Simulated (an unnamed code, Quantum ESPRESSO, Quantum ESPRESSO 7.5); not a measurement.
# STM maps of Al(111), 3 layers, 2×2 cell, Se on a fcc site

Wanted: constant-height and constant-current maps of Al(111), 3 layers, 2×2 cell, Se on a fcc site.

Calculated with Quantum ESPRESSO 7.5; plane-wave DFT, PBE, GBRV ultrasoft pseudopotentials (geometry and cross-check by the unnamed code with PAW datasets; geometry under PBE).

## 1. The structure

The cell holds 13 atoms: 12 Al and 1 Se. Its edges and angles: a = 5.728 Å, b = 5.728 Å, c = 21.677 Å, α = 90.0°, β = 90.0°, γ = 60.0°. It derives from Al. Vacuum lies along c.

## 2. Relaxation with the unnamed code

The geometry comes first, from a plane-wave PAW code, so that the later runs on this slab share one structure.

Contents of input.yaml:

```yaml
crystal:
  lattice:
    - [5.7275649276, 0.0, 0.0]
    - [2.8637824638, 4.9602167291, 0.0]
    - [0.0, 0.0, 21.6765371804]
  atoms:
    - { symbol: Al, position: [0.1666666666, 0.1666666666, 0.3459962234] }
    - { symbol: Al, position: [0.1666666666, 0.6666666666, 0.3459962234] }
    - { symbol: Al, position: [0.6666666666, 0.1666666666, 0.3459962234] }
    - { symbol: Al, position: [0.6666666666, 0.6666666666, 0.3459962234] }
    - { symbol: Al, position: [0.3333333334, 0.3333333334, 0.4538671702] }
    - { symbol: Al, position: [0.3333333334, 0.8333333333, 0.4538671702] }
    - { symbol: Al, position: [0.8333333334, 0.3333333334, 0.4538671702] }
    - { symbol: Al, position: [0.8333333334, 0.8333333333, 0.4538671702] }
    - { symbol: Al, position: [0.0, 0.0, 0.5617381171] }
    - { symbol: Al, position: [0.0, 0.5, 0.5617381171] }
    - { symbol: Al, position: [0.5, 0.0, 0.5617381171] }
    - { symbol: Al, position: [0.5, 0.5, 0.5617381171] }
    - { symbol: Se, position: [0.1666666667, 0.1666666667, 0.642626611] }
kpoints:
  mp_grid: { grid: [6, 6, 1] }
hamiltonian:
  xc: pbe
scf:
  occupations: { method: fermi_dirac, width: 0.05 }
  convergence: { dr2_threshold: 1.0e-08 }
relax:
  f_tol: 0.02
  constraints: [{ sites: [0, 1, 2, 3] }]
output:
  write_potential: true
  write_density: true
  volumetric_format: npy
```

Run with:

```console
$ dft run input.yaml --threads 4 --pin off --max-ram 8192MiB --backend cpu --events-out ev --progress --plain --runs-dir out
```

Numbers of over 12 decimals in the logs are rounded to 6 here.

What it wrote:

```text
Engine: dft, aarch64-unknown-linux-gnu
Pseudopotentials: kind: paw
Pseudopotential: Al, paw, valence charge 3, recommended cutoff 420 eV (normal), Al.paw
Pseudopotential: Se, paw, valence charge 16, recommended cutoff 420 eV (normal), Se.paw
Functional definition: PBE
  parameter kappa = 0.804
  parameter beta = 0.066725
  exchange = pbe_x(kappa = kappa, mu = beta*pi^2/3)
  correlation = pbe_c(beta = beta)
Crystal: 13 atoms, lattice volume = 615.830 Å³
Basis set: ecut = 420 eV, 12061 PW (Γ), exchange–correlation on 80×80×300 points (8 copies of the dense FFT grid, shifted against one another)
Bands: 39, of which v1, the nominal top of the filled ones, is band 26 counted from 1 (25 counted from 0)
Symmetry: 6 space group operations
Space group: P3m1 (ITA 156), of the structure as read, at distance tolerance 8.5e-5 Å
k-points: 7 of 36 (time reversal used)
Non-local potential: Al, projectors of the file, l = 0: 2, l = 1: 2, l = 2: 1
Non-local potential: Se, projectors of the file, l = 0: 2, l = 1: 2, l = 2: 3, l = 3: 1
PAW form: soft (Blöchl's): semilocal exchange-correlation on the pseudo side does not see the compensation charge
PAW one-centre angular grid: Al, 110 points (default); XC on 64 Gauss nodes
PAW one-centre angular grid: Se, 590 points (default); XC on 64 Gauss nodes
Initial density: superposition of atomic densities (neutral atoms: chi_scale 0, normalization atom), corrected by the library's trained network
Initial wavefunctions: pseudopotential atomic-orbital guess
Functional: x = pbe(κ = 0.804, μ = 0.219515), c = pbe(β = 0.066725)
SCF iter   1: F=—  HF=-11917.744444 eV  |F-HF|=—  |Δ(HF+E_count)|=         —  Δρ=1.73e-3  dr2=2.03e-1  ethr=1.77e-3  ⟨swp⟩=13.0  Hψ=1643  notcnv=0  defer=10
preconditioner: auto → LDOS  [insulator: Δε(μ)=0.140 eV  Ē_g=6.720 eV  σ=0.050 eV  W_gap=0.58  n_scr=66 (ndim 8)  ℏωp=9.7 eV  f_vac=0.532  D(μ)=5.57/eV (n_scr^D=14)  ε∞_Penn≈3.1  β→1.0]
SCF iter   2: F=—  HF=-11917.727961 eV  |F-HF|=—  |Δ(HF+E_count)|=   1.65e-2  Δρ=5.86e-4  dr2=3.41e-3  ethr=3.90e-4  ⟨swp⟩=4.3  Hψ=412  notcnv=0  defer=19
SCF iter   3: F=—  HF=-11917.728901 eV  |F-HF|=—  |Δ(HF+E_count)|=   9.40e-4  Δρ=1.89e-4  dr2=9.47e-4  ethr=6.55e-6  ⟨swp⟩=3.1  Hψ=491  notcnv=0  defer=19
SCF iter   4: F=—  HF=-11917.728862 eV  |F-HF|=—  |Δ(HF+E_count)|=   3.90e-5  Δρ=5.64e-5  dr2=5.84e-5  ethr=1.82e-6  ⟨swp⟩=2.4  Hψ=422  notcnv=0  defer=19
SCF iter   5: F=—  HF=-11917.728910 eV  |F-HF|=—  |Δ(HF+E_count)|=   4.86e-5  Δρ=1.60e-5  dr2=3.22e-6  ethr=1.12e-7  ⟨swp⟩=2.7  Hψ=505  notcnv=0  defer=19
SCF iter   6: F=—  HF=-11917.728922 eV  |F-HF|=—  |Δ(HF+E_count)|=   1.17e-5  Δρ=5.56e-6  dr2=4.59e-7  ethr=6.20e-9  ⟨swp⟩=2.6  Hψ=458  notcnv=0  defer=19
SCF iter   7: F=—  HF=-11917.728922 eV  |F-HF|=—  |Δ(HF+E_count)|=   3.17e-7  Δρ=1.81e-6  dr2=5.32e-8  ethr=8.83e-10  ⟨swp⟩=2.3  Hψ=393  notcnv=0  defer=19
SCF iter   8: F=-11917.728922 eV  HF=-11917.728922 eV  |F-HF|=4.91e-9  |Δ(HF+E_count)|=   5.38e-8  Δρ=5.14e-7  dr2=3.50e-9  ethr=1.92e-11  ⟨swp⟩=10.7  Hψ=1788  notcnv=0
SCF 1 converged in 8 iterations: F = -11917.728922 eV  dr2 = 3.50e-9
  greatest PAW one-centre occupation: 1.000 electrons in one spin orbital (limit 2), on the Se atom at site 12 (counted from 0), in its partial waves of l = 2
relax step   1: F+E_penalty+E_count = -11917.72892230 eV  Δ(F+E_penalty+E_count) = +0.000e0 eV  max|allowed force component| = 1.272e0 eV/Å  Δτ_max = 0.0000 Å  (8 SCF iters, accepted)
Initial density: handed on by an earlier stage of this run
Initial wavefunctions: those handed on with the density
iter 1 solved again at ethr=3.85e-4 eV; its pass at ethr=3.10e-3 eV (dr2=2.00e-1 eV) is discarded
SCF iter   1: F=—  HF=-11917.972401 eV  |F-HF|=—  |Δ(HF+E_count)|=         —  Δρ=2.85e-3  dr2=2.09e-1  ethr=3.85e-4  ⟨swp⟩=1.9  Hψ=1202  notcnv=0  defer=26
preconditioner: auto → LDOS  [metal: Δε(μ)=0.018 eV  Ē_g=6.711 eV  σ=0.050 eV  W_gap=0.09  n_scr=66 (ndim 8)  ℏωp=9.7 eV  f_vac=0.536  D(μ)=7.51/eV (n_scr^D=40)  β→1.0]
SCF iter   2: F=—  HF=-11917.940217 eV  |F-HF|=—  |Δ(HF+E_count)|=   3.22e-2  Δρ=1.77e-3  dr2=4.37e-2  ethr=3.85e-4  ⟨swp⟩=2.4  Hψ=452  notcnv=0  defer=26
SCF iter   3: F=—  HF=-11917.934169 eV  |F-HF|=—  |Δ(HF+E_count)|=   6.05e-3  Δρ=5.43e-4  dr2=5.52e-3  ethr=8.40e-5  ⟨swp⟩=2.3  Hψ=457  notcnv=0  defer=26
SCF iter   4: F=—  HF=-11917.933069 eV  |F-HF|=—  |Δ(HF+E_count)|=   1.10e-3  Δρ=1.33e-4  dr2=5.86e-4  ethr=1.06e-5  ⟨swp⟩=2.7  Hψ=442  notcnv=0  defer=26
SCF iter   5: F=—  HF=-11917.933039 eV  |F-HF|=—  |Δ(HF+E_count)|=   2.94e-5  Δρ=3.56e-5  dr2=2.82e-5  ethr=1.13e-6  ⟨swp⟩=2.1  Hψ=346  notcnv=0  defer=26
SCF iter   6: F=—  HF=-11917.933130 eV  |F-HF|=—  |Δ(HF+E_count)|=   9.11e-5  Δρ=1.02e-5  dr2=2.27e-6  ethr=5.42e-8  ⟨swp⟩=2.3  Hψ=398  notcnv=0  defer=26
SCF iter   7: F=—  HF=-11917.933147 eV  |F-HF|=—  |Δ(HF+E_count)|=   1.62e-5  Δρ=3.10e-6  dr2=6.30e-8  ethr=4.37e-9  ⟨swp⟩=2.4  Hψ=392  notcnv=0  defer=28
SCF iter   8: F=-11917.933147 eV  HF=-11917.933147 eV  |F-HF|=1.73e-8  |Δ(HF+E_count)|=   2.63e-7  Δρ=6.55e-7  dr2=4.12e-9  ethr=1.92e-11  ⟨swp⟩=10.9  Hψ=1824  notcnv=0
SCF 2 converged in 8 iterations: F = -11917.933147 eV  dr2 = 4.12e-9
relax step   2: F+E_penalty+E_count = -11917.93314699 eV  Δ(F+E_penalty+E_count) = -2.042e-1 eV  max|allowed force component| = 3.453e-1 eV/Å  Δτ_max = 0.1938 Å  (8 SCF iters, accepted)
SCF iter   1: F=—  HF=-11917.953366 eV  |F-HF|=—  |Δ(HF+E_count)|=         —  Δρ=8.29e-4  dr2=2.24e-2  ethr=2.26e-4  ⟨swp⟩=3.3  Hψ=650  notcnv=0  defer=24
preconditioner: auto → LDOS  [metal: Δε(μ)=0.078 eV  Ē_g=6.698 eV  σ=0.050 eV  W_gap=0.37  n_scr=66 (ndim 8)  ℏωp=9.7 eV  f_vac=0.533  D(μ)=6.84/eV (n_scr^D=38)  β→1.0]
SCF iter   2: F=—  HF=-11917.949911 eV  |F-HF|=—  |Δ(HF+E_count)|=   3.45e-3  Δρ=4.64e-4  dr2=3.53e-3  ethr=4.30e-5  ⟨swp⟩=2.7  Hψ=499  notcnv=0  defer=20
SCF iter   3: F=—  HF=-11917.949732 eV  |F-HF|=—  |Δ(HF+E_count)|=   1.79e-4  Δρ=9.16e-5  dr2=2.28e-4  ethr=6.78e-6  ⟨swp⟩=2.3  Hψ=421  notcnv=0  defer=20
SCF iter   4: F=—  HF=-11917.949704 eV  |F-HF|=—  |Δ(HF+E_count)|=   2.79e-5  Δρ=2.30e-5  dr2=1.04e-5  ethr=4.39e-7  ⟨swp⟩=2.3  Hψ=415  notcnv=0  defer=20
SCF iter   5: F=—  HF=-11917.949750 eV  |F-HF|=—  |Δ(HF+E_count)|=   4.58e-5  Δρ=6.16e-6  dr2=8.35e-7  ethr=2.00e-8  ⟨swp⟩=2.3  Hψ=412  notcnv=0  defer=20
SCF iter   6: F=—  HF=-11917.949763 eV  |F-HF|=—  |Δ(HF+E_count)|=   1.36e-5  Δρ=2.20e-6  dr2=7.08e-8  ethr=1.61e-9  ⟨swp⟩=2.1  Hψ=400  notcnv=0  defer=20
SCF iter   7: F=-11917.949764 eV  HF=-11917.949764 eV  |F-HF|=3.10e-9  |Δ(HF+E_count)|=   1.26e-7  Δρ=8.09e-7  dr2=9.03e-9  ethr=1.92e-11  ⟨swp⟩=10.3  Hψ=1768  notcnv=0
SCF 3 converged in 7 iterations: F = -11917.949764 eV  dr2 = 9.03e-9
relax step   3: F+E_penalty+E_count = -11917.94976361 eV  Δ(F+E_penalty+E_count) = -1.662e-2 eV  max|allowed force component| = 3.837e-2 eV/Å  Δτ_max = 0.0462 Å  (7 SCF iters, accepted)
SCF iter   1: F=—  HF=-11917.950146 eV  |F-HF|=—  |Δ(HF+E_count)|=         —  Δρ=1.34e-4  dr2=5.05e-4  ethr=2.42e-5  ⟨swp⟩=2.0  Hψ=580  notcnv=0  defer=20
preconditioner: auto → LDOS  [metal: Δε(μ)=0.077 eV  Ē_g=6.693 eV  σ=0.050 eV  W_gap=0.37  n_scr=66 (ndim 8)  ℏωp=9.7 eV  f_vac=0.533  D(μ)=6.81/eV (n_scr^D=38)  β→1.0]
SCF iter   2: F=—  HF=-11917.950078 eV  |F-HF|=—  |Δ(HF+E_count)|=   6.77e-5  Δρ=4.26e-5  dr2=3.08e-5  ethr=9.72e-7  ⟨swp⟩=3.0  Hψ=483  notcnv=0  defer=20
SCF iter   3: F=—  HF=-11917.950116 eV  |F-HF|=—  |Δ(HF+E_count)|=   3.82e-5  Δρ=1.73e-5  dr2=6.49e-6  ethr=5.92e-8  ⟨swp⟩=2.1  Hψ=408  notcnv=0  defer=20
SCF iter   4: F=—  HF=-11917.950130 eV  |F-HF|=—  |Δ(HF+E_count)|=   1.34e-5  Δρ=5.61e-6  dr2=4.35e-7  ethr=1.25e-8  ⟨swp⟩=2.0  Hψ=404  notcnv=0  defer=20
SCF iter   5: F=—  HF=-11917.950130 eV  |F-HF|=—  |Δ(HF+E_count)|=   2.74e-8  Δρ=1.21e-6  dr2=1.66e-8  ethr=8.37e-10  ⟨swp⟩=2.7  Hψ=463  notcnv=0  defer=20
SCF iter   6: F=-11917.950130 eV  HF=-11917.950130 eV  |F-HF|=1.03e-8  |Δ(HF+E_count)|=   4.29e-8  Δρ=4.23e-7  dr2=2.43e-9  ethr=1.92e-11  ⟨swp⟩=9.6  Hψ=1679  notcnv=0
SCF 4 converged in 6 iterations: F = -11917.950130 eV  dr2 = 2.43e-9
relax step   4: F+E_penalty+E_count = -11917.95012977 eV  Δ(F+E_penalty+E_count) = -3.662e-4 eV  max|allowed force component| = 1.026e-2 eV/Å  Δτ_max = 0.0131 Å  (6 SCF iters, accepted)
NSCF: frozen V_eff on 7 k-points
the band table was solved once a step of the walk had ended and its energy, with any forces and stress, was formed, with the checks that follow a solve (1879 applications of the Hamiltonian). They found nothing against the state; the energy, forces and stress were not computed again (output.eigenvalues in the input reference)
WARN: The output density's exchange-correlation potential varies sharply where the density is thin. Do not read a vacuum level from v_tot or v_xc, or from such a field of the output density. On a cell that repeats whose density bears no net charge and no dipole along the vacuum's axis use v_es (v_loc + v_h of the components); under efield.dipole_correction with no amplitude use v_es + v_field, which holds any externa [...]
SCF converged after 6 iterations
Free energy (F): -11917.950130 eV
Harris-Foulkes:  -11917.950130 eV  (|F-HF|=1.03e-8)
Internal energy: -11917.895748 eV  (E = F + TS)
E sigma→0 (E₀):  -11917.922939 eV
Entropy (-TS):   -0.054381 eV (-4.183 meV/atom)
Fermi energy:    0.277246 eV
--- Per-component energies (eV) ---
  E_band       = -655.149690
  E_kinetic    = 382.336869
  E_local      = -14459.741683  (includes V_loc(G=0)·N_el)
  E_nonlocal   = -470.663809
  E_hartree    = 7077.486444
  E_xc         = -574.980445
  E_vxc        = -437.433815  (∫ρ·V_xc dr)
  E_paw        = -7519.001250  (= ΣΔE_a)
  E_vpaw       = 175.378147  (= ΣTr[D̂ρ^β])
  E_aug_tail   = -0.000615  (compensation charges beyond the density's cutoff)
  E_ewald      = 3646.668739
  E_smearing   = -0.054381  (= −TS)
  E_closure    = 0.000000  (closes the sum)
  Σ components = -11917.950130   (vs F -11917.950130, Δ=0.00e0)
--- Forces (eV/Å), atoms counted from 1 ---
  atom   1  Al     0.00000000    -0.00000000     0.09535776
  atom   2  Al     0.03257210    -0.01880551    -0.03032995
  atom   3  Al     0.00000000     0.03761102    -0.03032995
  atom   4  Al    -0.03257210    -0.01880551    -0.03032995
  atom   5  Al     0.00006307     0.00003641    -0.00055743
  atom   6  Al     0.00000000    -0.00007282    -0.00055743
  atom   7  Al    -0.00006307     0.00003641    -0.00055743
  atom   8  Al     0.00000000     0.00000000    -0.00056496
  atom   9  Al    -0.00231185    -0.00133475    -0.00299791
  atom  10  Al     0.00000000     0.00266950    -0.00299791
  atom  11  Al     0.00231185    -0.00133475    -0.00299791
  atom  12  Al     0.00000000     0.00000000    -0.00341112
  atom  13  Se     0.00000000     0.00000000     0.01026038
  max |Σ_I F_I| component: 1.38e-5 eV/Å
--- Band table (eV; the first three rows and the last of 7) ---
  k-point 0: bands = [... 22 lower, -2.0661, -2.0661, -1.2077, -0.1731, -0.1731, -0.1031, 0.7711, 0.9544, ... 9 higher]
  k-point 1: bands = [... 22 lower, -1.6895, -1.5395, -1.0762, -0.3011, -0.1796, 0.2332, 0.9870, 1.2913, ... 9 higher]
  k-point 2: bands = [... 22 lower, -0.9414, -0.6800, -0.1470, 0.1236, 0.3940, 0.7945, 1.5151, 1.6735, ... 9 higher]
  k-point 6: bands = [... 22 lower, -0.7194, -0.6931, -0.2103, -0.1993, 1.1564, 2.0227, 2.0425, 2.0800, ... 9 higher]
--- Relaxed structure (4 steps of the walk, 4 accepted, 0 SCFs on fresh bases) ---
  F+E_penalty+E_count = -11917.95012977 eV   max|allowed force component| = 1.026e-2 eV/Å
  atoms:
    - { symbol: Al, position: [0.166667, 0.166667, 0.345996] }
    - { symbol: Al, position: [0.166667, 0.666667, 0.345996] }
    - { symbol: Al, position: [0.666667, 0.166667, 0.345996] }
    - { symbol: Al, position: [0.666667, 0.666667, 0.345996] }
    - { symbol: Al, position: [0.332592, 0.332592, 0.454950] }
    - { symbol: Al, position: [0.332592, 0.834816, 0.454950] }
    - { symbol: Al, position: [0.834816, 0.332592, 0.454950] }
    - { symbol: Al, position: [0.833333, 0.833333, 0.450437] }
    - { symbol: Al, position: [-0.00893481, -0.00893481, 0.561268] }
    - { symbol: Al, position: [-0.00893481, 0.517870, 0.561268] }
    - { symbol: Al, position: [0.517870, -0.00893481, 0.561268] }
    - { symbol: Al, position: [0.500000, 0.5, 0.555532] }
    - { symbol: Se, position: [0.166667, 0.166667, 0.643336] }
```

It took 15 s on 4 threads of Arm Neoverse V1, shared host; peak memory 0.92 GiB.

Relaxation path:

| step | energy less that of the first step (eV) | largest force component (eV/Å) |
| --- | --- | --- |
| 1 | 0.0000 | 1.2721 |
| 2 | -0.2042 | 0.3453 |
| 3 | -0.2208 | 0.0384 |
| 4 | -0.2212 | 0.0103 |

The atoms that moved most (Å):

```
atom      dx      dy      dz  length
Al12   0.000   0.000  -0.135   0.135
Al11   0.077  -0.044  -0.010   0.089
 Al9  -0.077  -0.044  -0.010   0.089
Al10   0.000   0.089  -0.010   0.089
 Al8   0.000   0.000  -0.074   0.074
 Al5  -0.006  -0.004   0.023   0.025
 Al6   0.000   0.007   0.023   0.025
 Al7   0.006  -0.004   0.023   0.025
```

The relaxed structure:

```cif
data_structure
_symmetry_space_group_name_H-M 'P 1'
_symmetry_Int_Tables_number 1
_cell_length_a 5.7276
_cell_length_b 5.7276
_cell_length_c 21.6765
_cell_angle_alpha 90.000
_cell_angle_beta 90.000
_cell_angle_gamma 60.000
_cell_volume 615.83
loop_
_atom_site_label
_atom_site_type_symbol
_atom_site_fract_x
_atom_site_fract_y
_atom_site_fract_z
_atom_site_occupancy
Al1 Al 0.16667 0.16667 0.34600 1
Al2 Al 0.16667 0.66667 0.34600 1
Al3 Al 0.66667 0.16667 0.34600 1
Al4 Al 0.66667 0.66667 0.34600 1
Al5 Al 0.33259 0.33259 0.45495 1
Al6 Al 0.33259 0.83482 0.45495 1
Al7 Al 0.83482 0.33259 0.45495 1
Al8 Al 0.83333 0.83333 0.45044 1
Al9 Al 0.99107 0.99107 0.56127 1
Al10 Al 0.99107 0.51787 0.56127 1
Al11 Al 0.51787 0.99107 0.56127 1
Al12 Al 0.50000 0.50000 0.55553 1
Se13 Se 0.16667 0.16667 0.64334 1
```

The relaxation lowers the energy by 17 meV an atom. Held were the atoms numbered 1, 2, 3 and 4; the forces quoted are those on the free ones.

This step gave:

* free energy: -11917.9501 eV
* energy at zero smearing: -11917.9229 eV
* smearing term TS: 0.05438 eV
* Fermi energy: 0.2772 eV
* symmetry operations: 6

[end of part 1 of 4]

[Logs are printed without paths, hosts, clocks, repeated set-up lines and the standing remarks that a program may print on its own settings, such as how far it seeks lower states.]

[Hosts, paths, dates, database ids (printed as entryN), source tags and the programs' standing remarks are cut or masked in the printed files.]

[Maps of the electrostatic potential energy from the unnamed code leave out the sawtooth potential of an applied field or a dipole correction, so their vacuum need not be flat; planar profiles and work functions include it.]
